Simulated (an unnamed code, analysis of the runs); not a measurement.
# Scatterers in a linear Na chain

Wanted: T(E), conductance and thermopower of the chain with each of a few defects.

Method: DFT PBEsol, plane waves, PAW; relaxation of a chain's period, in the first sound run; inputs show where later runs differ, in the unnamed code.

Report form: the programs' logs are mostly left out.

## (1) The starting structure

The cell holds 1 atom: 1 Na. Its edges and angles: a = 7.500 Å, b = 7.500 Å, c = 3.088 Å, α = 90.0°, β = 90.0°, γ = 90.0°. Vacuum lies along a and b. The structure's axis is c.

## (2) Relaxing the period

Band widths follow the bond lengths, so the chain is relaxed first. The atoms and the third cell vector are free; the box across stays fixed as vacuum. Moments are seeded so that a magnetic state can form if it lies lower. A Fermi-Dirac smearing is set since the result may be a metal. The pressure printed is a third of the stress's trace over the whole box, vacuum included; only the stress along the axis is relaxed.

The input, input.yaml:

```yaml
crystal:
  lattice:
    - [7.5, 0.0, 0.0]
    - [0.0, 7.5, 0.0]
    - [0.0, 0.0, 3.0876]
  atoms:
    - { symbol: Na, position: [0.5, 0.5, 0.0], spin: 0.5 }
magnetization:
  spin_polarized: true
kpoints:
  mp_grid: { grid: [1, 1, 26] }
scf:
  occupations: { method: fermi_dirac, width: 0.05 }
hamiltonian:
  xc: pbesol
relax:
  cell: { fix: [a, b, alpha, beta, gamma] }
  max_steps: 60
```

Launch:

```console
$ dft run input.yaml --threads 4 --pin off --max-ram 8192MiB --backend cpu --events-out ev --progress --plain --runs-dir out
```

Elapsed: 2.9 s, on 4 threads of Intel Xeon Gold 6455B (Sapphire Rapids), shared host; peak memory 0.46 GiB; 9.5 s of CPU time.

The steps of the relaxation:

```tsv
step	energy less that of the first step (eV)	largest force component (eV/Å)	pressure (GPa)	volume (Å³)
1	0.0000	0.0000	-0.08	173.68
2	-0.0054	0.0000	-0.11	175.31
3	-0.0228	0.0000	-0.20	183.78
4	-0.0259	0.0000	-0.25	188.57
5	-0.0260	0.0000	-0.26	189.56
6*	-0.0263	0.0000	-0.26	189.56
```

Relaxation steps marked * repeat the geometry before them on a plane-wave basis chosen anew for their cell, so energy and pressure can jump there.

```tsv
cell as run	before	after	change
c (Å)	3.088	3.370	+9.1 %
```

The relaxed structure:

```
Na
1.0
     7.50000    0.00000    0.00000
     0.00000    7.50000    0.00000
     0.00000    0.00000    3.36993
Na
1
Direct
  0.50000 0.50000 0.00000
```

Numbers from this step:

- energy at zero smearing: -1475.3387 eV
- cell length along the wire: 3.370 Å

The cell's length comes to 3.370 Å with no moment.

## (3) The perfect wire

This step: DFT PBEsol, plane waves, PAW; channels and complex bands of a perfect chain (unnamed code).

At the relaxed period the Bloch states of the perfect chain are found at each energy: those that move forward count the open channels, and those that decay describe how a disturbance dies away inside the wire itself. An energy step of 0.035 eV is under the 0.039 eV that the program asks for its thermal average at 300 K.

input.yaml, the sections that differ from step 2:

```yaml
crystal:
  lattice:
    - [7.5, 0.0, 0.0]
    - [0.0, 7.5, 0.0]
    - [0.0, 0.0, 3.3699338456]
  atoms:
    - { symbol: Na, position: [0.5, 0.5, 0.0] }
kpoints:
  mp_grid: { grid: [1, 1, 24] }
output:
  transmission:
    e_range: [-2, 2]
    de: 0.035
    kmesh: [1, 1]
    reduced_basis: true
    leads: [[0, 0]]
# scf, hamiltonian: as in step 2
# magnetization: removed
# relax: removed
```

The job ended after 3.1 s (4 threads; peak memory 0.46 GiB; 9.6 s of CPU time).

This step gave:

- energy at zero smearing: -1475.3368 eV
- channels at the energy nearest the Fermi level, one spin: 1
- conductance of the lead as this run defines it: 1.0000 G₀
- band gap: 0 eV

Table of open channels of the lead, one spin by energy, zero at the Fermi level:

```tsv
energy (eV)	open channels of the lead, one spin
-0.985	0
-0.810	1
-0.600	1
-0.390	1
-0.215	1
-0.005	1
0.205	1
0.415	1
0.590	1
0.800	1
1.010	1
1.185	1
1.395	1
1.605	1
1.815	1
```

The slowest values at each energy, most degenerate partners merged, listed up to 1.5 1/Å. The Im kz of the slowest decaying states by energy, zero at the Fermi level:

```tsv
energy (eV)	decay 1 (Å⁻¹)	decay 2 (Å⁻¹)	decay 3 (Å⁻¹)	decay 4 (Å⁻¹)
-2.0000	0.542	1.08	1.10	1.18
-1.7550	0.482	1.04	1.07	1.15
-1.5100	0.413	1.01	1.05	1.12
-1.2650	0.330	0.977	1.02	1.09
-0.9850	0.193	0.937	0.982	1.06
-0.7400	0.900	0.951	1.03	1.26
-0.4950	0.862	0.918	0.995	1.23
-0.2500	0.822	0.885	0.962	1.21
-0.0050	0.780	0.849	0.928	1.18
0.2400	0.735	0.813	0.893	1.15
0.4850	0.688	0.774	0.856	1.13
0.7650	0.630	0.727	0.812	1.09
1.0100	0.574	0.683	0.771	1.06
1.2550	0.512	0.635	0.728	1.03
1.5000	0.442	0.584	0.683	1.00
1.7450	0.358	0.528	0.634	0.967
```

By hand: the program gives 1.3774 × 10^14 S/m² over the cell's cross-section of 56.25 Å² = 5.625 × 10^-19 m², so one cell conducts 7.748 × 10^-5 S. Divided by G0 = 2e²/h = 7.748 × 10^-5 S this is 1.000 G0, a resistance of 12.9 kΩ.

At the computed energy nearest the Fermi level there are 1 channel a spin, and the thermal average gives 1.000 G₀.

## (4) Relaxation of the scattering region, defect one Na replaced by Ga

This step: DFT PBEsol, plane waves, PAW; relaxation of a junction in a chain, ends held (unnamed code).

System of this step: linear Na chain, one Na replaced by Ga. The cell holds 12 atoms: 11 Na and 1 Ga. Cell: a = 7.500 Å, b = 7.500 Å, c = 39.647 Å, α = 90.0°, β = 90.0°, γ = 90.0°. Regions: held atoms, 7 atoms (7 Na); free atoms, 5 atoms (4 Na and 1 Ga). Vacuum lies along a and b. The structure's axis is c.

5 atoms at the defect are free to relax, while 7 stay where the perfect chain has them, so that the ends still repeat as a lead.

The input, input.yaml:

```yaml
crystal:
  lattice:
    - [7.5, 0.0, 0.0]
    - [0.0, 7.5, 0.0]
    - [0.0, 0.0, 39.6472061477]
  atoms:
    - { symbol: Na, position: [0.5, 0.5, 0.0] }
    - { symbol: Na, position: [0.5, 0.5, 0.084998016] }
    - { symbol: Na, position: [0.5, 0.5, 0.169996031] }
    - { symbol: Na, position: [0.5, 0.5, 0.254994047] }
    - { symbol: Na, position: [0.5, 0.5, 0.339992062] }
    - { symbol: Na, position: [0.5, 0.5, 0.424990078] }
    - { symbol: Ga, position: [0.5, 0.5, 0.5] }
    - { symbol: Na, position: [0.5, 0.5, 0.575009922] }
    - { symbol: Na, position: [0.5, 0.5, 0.660007938] }
    - { symbol: Na, position: [0.5, 0.5, 0.745005953] }
    - { symbol: Na, position: [0.5, 0.5, 0.830003969] }
    - { symbol: Na, position: [0.5, 0.5, 0.915001984] }
kpoints:
  mp_grid: { grid: [1, 1, 2] }
scf:
  occupations: { method: fermi_dirac, width: 0.05 }
hamiltonian:
  xc: pbesol
relax:
  constraints: [{ sites: [0, 1, 2, 3, 9, 10, 11] }]
  f_tol: 0.03
  max_steps: 40
```

It took 6.8 s on 4 threads; peak memory 2 GiB.

The steps of the relaxation:

```tsv
step	energy less that of the first step (eV)	largest force component (eV/Å)
1	0.0000	0.1235
2	-0.0057	0.0892
3	-0.0132	0.0095
```

Forces are held to the 16 operations that the run works with; a distortion that breaks them can't arise in this run.

The atoms that moved most (Å):

```tsv
atom	dx	dy	dz	length
Na6	0.000	0.000	-0.084	0.084
Na8	0.000	0.000	0.084	0.084
Na5	0.000	0.000	-0.063	0.063
Na9	0.000	0.000	0.063	0.063
```

This step gave:

* energy at zero smearing: -19969.7581 eV

The largest force component on a free atom ends at 0.009 eV/Å, under the limit of 0.03. Ga ends nearest to Na at 3.06 Å and Na at 3.06 Å.

## (5) Transmission between the leads, k-mesh 1×1×4, defect one Na replaced by Ga

This step: DFT PBEsol, plane waves, PAW; transmission of a junction in a chain (unnamed code).

The cell is now read as a scatterer between two semi-infinite leads, named by two sites one period apart. The scattering states in its self-consistent potential are matched to the leads' states at each energy. One point across is taken, as for a wire in vacuum.

The input, input.yaml:

```yaml
crystal:
  lattice:
    - [7.5, 0.0, 0.0]
    - [0.0, 7.5, 0.0]
    - [0.0, 0.0, 39.6472061477]
  atoms:
    - { symbol: Na, position: [0.5, 0.5, 0.0] }
    - { symbol: Na, position: [0.5, 0.5, 0.084998016] }
    - { symbol: Na, position: [0.5, 0.5, 0.169996031] }
    - { symbol: Na, position: [0.5, 0.5, 0.254994047] }
    - { symbol: Na, position: [0.5, 0.5, 0.338398595] }
    - { symbol: Na, position: [0.5, 0.5, 0.4228819912] }
    - { symbol: Ga, position: [0.5, 0.5, 0.5] }
    - { symbol: Na, position: [0.5, 0.5, 0.5771180088] }
    - { symbol: Na, position: [0.5, 0.5, 0.661601405] }
    - { symbol: Na, position: [0.5, 0.5, 0.745005953] }
    - { symbol: Na, position: [0.5, 0.5, 0.830003969] }
    - { symbol: Na, position: [0.5, 0.5, 0.915001984] }
kpoints:
  mp_grid: { grid: [1, 1, 4] }
scf:
  occupations: { method: fermi_dirac, width: 0.05 }
hamiltonian:
  xc: pbesol
output:
  transmission:
    e_range: [-2, 2]
    de: 0.035
    kmesh: [1, 1]
    reduced_basis: true
    leads: [[11, 0]]
  dos: { projected: true, e_range: [-4, 3] }
  write_potential: true
  write_density: true
  volumetric_format: npy
  elf: true
```

The job ended after 17 s (4 threads; peak memory 2.6 GiB).

Numbers from this step:

- energy at zero smearing: -19969.7694 eV
- transmission at the energy nearest the Fermi level, one spin: 0.7849
- step of the lead's Hamiltonian: 51.3 meV
- conductance of the junction: 0.7825 G₀

Transmission, one spin against energy, zero at the Fermi level:

```tsv
energy (eV)	transmission, one spin
-2.000	0
-1.790	0
-1.615	0
-1.405	0
-1.195	0
-0.985	0
-0.810	0.469
-0.600	0.733
-0.390	0.726
-0.215	0.765
-0.075	0.788
-0.005	0.785
0.205	0.737
0.415	0.690
0.590	0.670
0.800	0.652
1.010	0.629
1.185	0.610
1.395	0.594
1.605	0.574
1.815	0.527
```

Table of open channels of the lead, one spin by energy, zero at the Fermi level:

```tsv
energy (eV)	open channels of the lead, one spin
-0.915	0
-0.810	1
-0.705	1
-0.600	1
-0.495	1
-0.390	1
-0.285	1
-0.215	1
-0.110	1
-0.005	1
0.100	1
0.205	1
0.310	1
0.415	1
0.485	1
0.590	1
0.695	1
0.800	1
0.905	1
1.010	1
1.115	1
1.185	1
1.290	1
1.395	1
1.500	1
1.605	1
1.710	1
1.815	1
1.885	1
```

Projected DOS an atom over height of the atomic layer and energy from the Fermi level. Layers: Na Na Na Na Na Na Ga Na Na Na Na Na (hydrogen named only where alone); broadened by a Gaussian of 0.15 eV, since few k-points sample the long cell.

Ten even steps from '_' (0.0 states/eV) to '@' (9.5 states/eV), each cell a mean:
```
________________________
________________________
________________________
________________________
____________++__________
____________@@__________
____________::__________
________..______..______
..........______........
........____..____......
____________..__________
________________________
________________________
________________________
________________________
________________________
________________________
________________________
________________________
________________________
________________________
________________________
```
Columns: height of the atomic layer (Å) from 0 to 36.3; rows upwards: energy from the Fermi level (eV) from -3.98 to 1.47.

ELF in the ca plane at fractional y = 0.500, with atoms of Na and Ga within 0.2 Å of it. It is the smooth field of the valence electrons, not physical close to the nuclei.

Ten even steps from '0' (0.00) to '9' (0.94), each cell a mean:
```
44455667778777654332110000000000122344567778
55566777888887765432210000000000122345677888
66777888899998876443221000000001223456788999
77889999999999886544332100000012334456899999
56899998778999986433454321001234543346899998
13689984223699973111356643223466521114799963
00169830000169840000148764334677400000499510
31038500231028610232028863233687202320177201
65116303665116402665217853113587026652055025
36205215425304304525407841112586044254044035
46215204546205303545307842002586045463044036
53027402453017501454118853223587114541066103
10049710010049820010038864334687300100288300
01489962101489962000257754334577510002699731
45799997556899985322455432112345532235899986
77899999889999986544443210000123444457899999
67788889999999876543321000000012233456789999
55667788888888765433211000000001123345678888
44556677788877655432210000000000122345667788
44455667777777654332110000000000122334567777
```
Columns run along c (16.0 Å, from fractional 0.26 to 0.66 of the cell), rows up along a (7.5 Å). Atoms in or near the plane, at fractional coordinates: Na at (0.34, 0.50), Na at (0.42, 0.50), Ga at (0.50, 0.50), Na at (0.58, 0.50), Na at (0.66, 0.50).

Electrostatic potential energy in the ca plane at fractional y = 0.500, with atoms of Na and Ga within 0.2 Å of it. With pseudopotentials it is smooth inside the atoms' cores, unlike the true potential.

Values in eV, 11 rows by 16 columns, each cell a mean:
```
  1   1   1   1   1   1   1   1   1   0   1   1   1   1   1   1
  1   1   1   1   1   1   1   1   1   0   0   1   1   1   1   1
  0   1   0   0   1   0   0   0   0   0   0   0   0   0   1   0
 -3   0  -1  -3  -1  -1  -3  -2   0  -5  -3   0  -3  -2   0  -2
-16  -2  -7 -21  -4  -3 -20  -9  -3 -22 -14  -2 -17 -12  -2 -10
-25  -3 -13 -33  -6  -4 -31 -16  -5 -26 -19  -3 -27 -20  -2 -18
-10  -2  -5 -13  -3  -2 -13  -6  -2 -17 -10  -1 -11  -8  -1  -6
 -1   0  -1  -2   0   0  -2  -1   0  -3  -1   0  -2  -1   0  -1
  0   1   1   1   1   1   0   0   0   0   0   0   0   0   1   1
  1   1   1   1   1   1   1   1   1   0   0   1   1   1   1   1
  1   1   1   1   1   1   1   1   1   1   1   1   1   1   1   1
```
Columns run along c (16.0 Å, from fractional 0.26 to 0.66 of the cell; values clipped at the 3rd and 97th percentile), rows up along a (7.5 Å). Atoms in or near the plane, at fractional coordinates: Na at (0.34, 0.50), Na at (0.42, 0.50), Ga at (0.50, 0.50), Na at (0.58, 0.50), Na at (0.66, 0.50).

Valence density in the ca plane at fractional y = 0.500, with atoms of Na and Ga within 0.2 Å of it. It is the smooth field of the valence electrons, not physical close to the nuclei.

Ten steps, logarithmic in the rise over the least value, from '0' (0 e/Å³) to '9' (30 e/Å³), each cell a mean:
```
00000000000000000000000000000000000000000000
00000000000000000000000000000000000000000000
00000000000000000000000000000000000000000000
00000000000000000000000000000000000000000000
00000000000000000000000000000000000000000000
00000000000000000000000000000000000000000000
00000000000000000000000000000000000000000000
10000000111000000111000011221100001110000001
63000002564000001565100113663100015641000014
86100004886100002787300126995210037872000027
75100003785100002686200125884210027862000026
31000001342000000242000012332100003420000002
00000000000000000000000001111000000000000000
00000000000000000000000000000000000000000000
00000000000000000000000000000000000000000000
00000000000000000000000000000000000000000000
00000000000000000000000000000000000000000000
00000000000000000000000000000000000000000000
00000000000000000000000000000000000000000000
00000000000000000000000000000000000000000000
```
Columns run along c (16.0 Å, from fractional 0.26 to 0.66 of the cell), rows up along a (7.5 Å). Atoms in or near the plane, at fractional coordinates: Na at (0.34, 0.50), Na at (0.42, 0.50), Ga at (0.50, 0.50), Na at (0.58, 0.50), Na at (0.66, 0.50).

By hand: the program gives 1.0778 × 10^14 S/m² over the cell's cross-section of 56.25 Å² = 5.625 × 10^-19 m², so one cell conducts 6.063 × 10^-5 S. Divided by G0 = 2e²/h = 7.748 × 10^-5 S this is 0.782 G0, a resistance of 16.5 kΩ.

The conductance is 0.782 G₀, with 1 channel a spin open in the lead. The lead's Hamiltonian steps by 51.3 meV, which the program calls too much for a lead.

## (6) Conductance and thermopower from T(E)

This step: Landauer integrals over the computed T(E), interpolated linearly between its energies (analysis of the runs above).

Conductance and thermopower are moments of T(E) over the thermal window; sliding the window along E stands for a gate that leaves T(E) rigid.

Numbers from this step:

| Property | Result |
| --- | --- |
| conductance at 300 K, interpolated from T(E) | 0.7823 G₀ |
| thermopower at 300 K | 0.9905 μV/K |
| Lorenz number over L0 | 0.9922 |

T(E) held rigid; rough near sharp steps of T(E). Conductance at 300 K against shift of the leads' level:

shift of the leads' level (eV), log10 conductance at 300 K (G₀) and a bar from the least value:
```
    -0.95       -2.3 
    -0.90       -1.5 ###########
    -0.80       -0.4 ##########################
    -0.75       -0.2 ############################
    -0.65       -0.2 #############################
    -0.60       -0.1 ##############################
    -0.55       -0.1 ##############################
    -0.45       -0.1 ##############################
    -0.40       -0.1 ##############################
    -0.30       -0.1 ##############################
    -0.25       -0.1 ##############################
    -0.20       -0.1 ##############################
    -0.10       -0.1 ##############################
    -0.05       -0.1 ##############################
     0.05       -0.1 ##############################
     0.10       -0.1 ##############################
     0.15       -0.1 ##############################
     0.25       -0.1 ##############################
     0.30       -0.1 #############################
     0.40       -0.2 #############################
     0.45       -0.2 #############################
     0.55       -0.2 #############################
     0.60       -0.2 #############################
     0.65       -0.2 #############################
     0.75       -0.2 #############################
     0.80       -0.2 #############################
     0.90       -0.2 #############################
     0.95       -0.2 #############################
     1.00       -0.2 #############################
     1.10       -0.2 #############################
     1.15       -0.2 #############################
     1.25       -0.2 ############################
     1.30       -0.2 ############################
     1.35       -0.2 ############################
     1.45       -0.2 ############################
     1.50       -0.2 ############################
     1.60       -0.2 ############################
     1.65       -0.2 ############################
```

T(E) held rigid; rough near sharp steps of T(E). The thermopower at 300 K by shift of the leads' level:

shift of the leads' level (eV), thermopower at 300 K (μV/K) and a bar from the least value:
```
    -0.95       -490 
    -0.85       -180 ###################
    -0.70        -15 #############################
    -0.60         -3 ##############################
    -0.45          0 ##############################
    -0.35         -2 ##############################
    -0.20         -2 ##############################
    -0.10         -1 ##############################
     0.05          2 ##############################
     0.15          3 ##############################
     0.30          2 ##############################
     0.40          2 ##############################
     0.55          1 ##############################
     0.65          1 ##############################
     0.80          1 ##############################
     0.90          1 ##############################
     1.05          1 ##############################
     1.15          1 ##############################
     1.30          1 ##############################
     1.40          1 ##############################
     1.55          1 ##############################
     1.65          2 ##############################
```

The two levels move by half the bias each and T(E) is held rigid. The current from the zero-bias T(E) by bias:

```tsv
bias (V)	current from the zero-bias T(E) (μA)
0.000	0
0.100	6.06
0.200	12.1
0.300	18.0
0.400	23.9
0.500	29.7
0.600	35.4
0.700	41.0
0.800	46.5
0.900	52.0
1.000	57.5
1.100	62.9
1.200	68.4
1.300	73.7
1.400	78.9
1.500	83.9
1.600	88.4
1.700	91.9
1.800	94.7
1.900	97.3
2.000	99.7
```

By hand, Mott's formula: S = −(π²k²T/3e) d ln T/dE, and π²k²T/3e = 7.33 μV/K × eV at 300 K. The computed T is 0.788 at -0.075 eV and 0.773 at +0.065 eV, so d ln T/dE ≈ -0.131 per eV and S ≈ 0.960 μV/K, against 0.990 from the integrals.

The thermopower is 0.990 μV/K. The Lorenz ratio is 0.99, where the Wiedemann-Franz law gives 1. Moving the level by up to 0.1 eV either way gives -0.70 to 2.2 μV/K.

[end of part 1 of 2]

[Logs are printed without paths, hosts, clocks, repeated set-up lines and the standing remarks that a program may print on its own settings, such as how far it seeks lower states.]

[Hosts, paths, dates, database ids (printed as entryN), source tags and the programs' standing remarks are cut or masked in the printed files.]
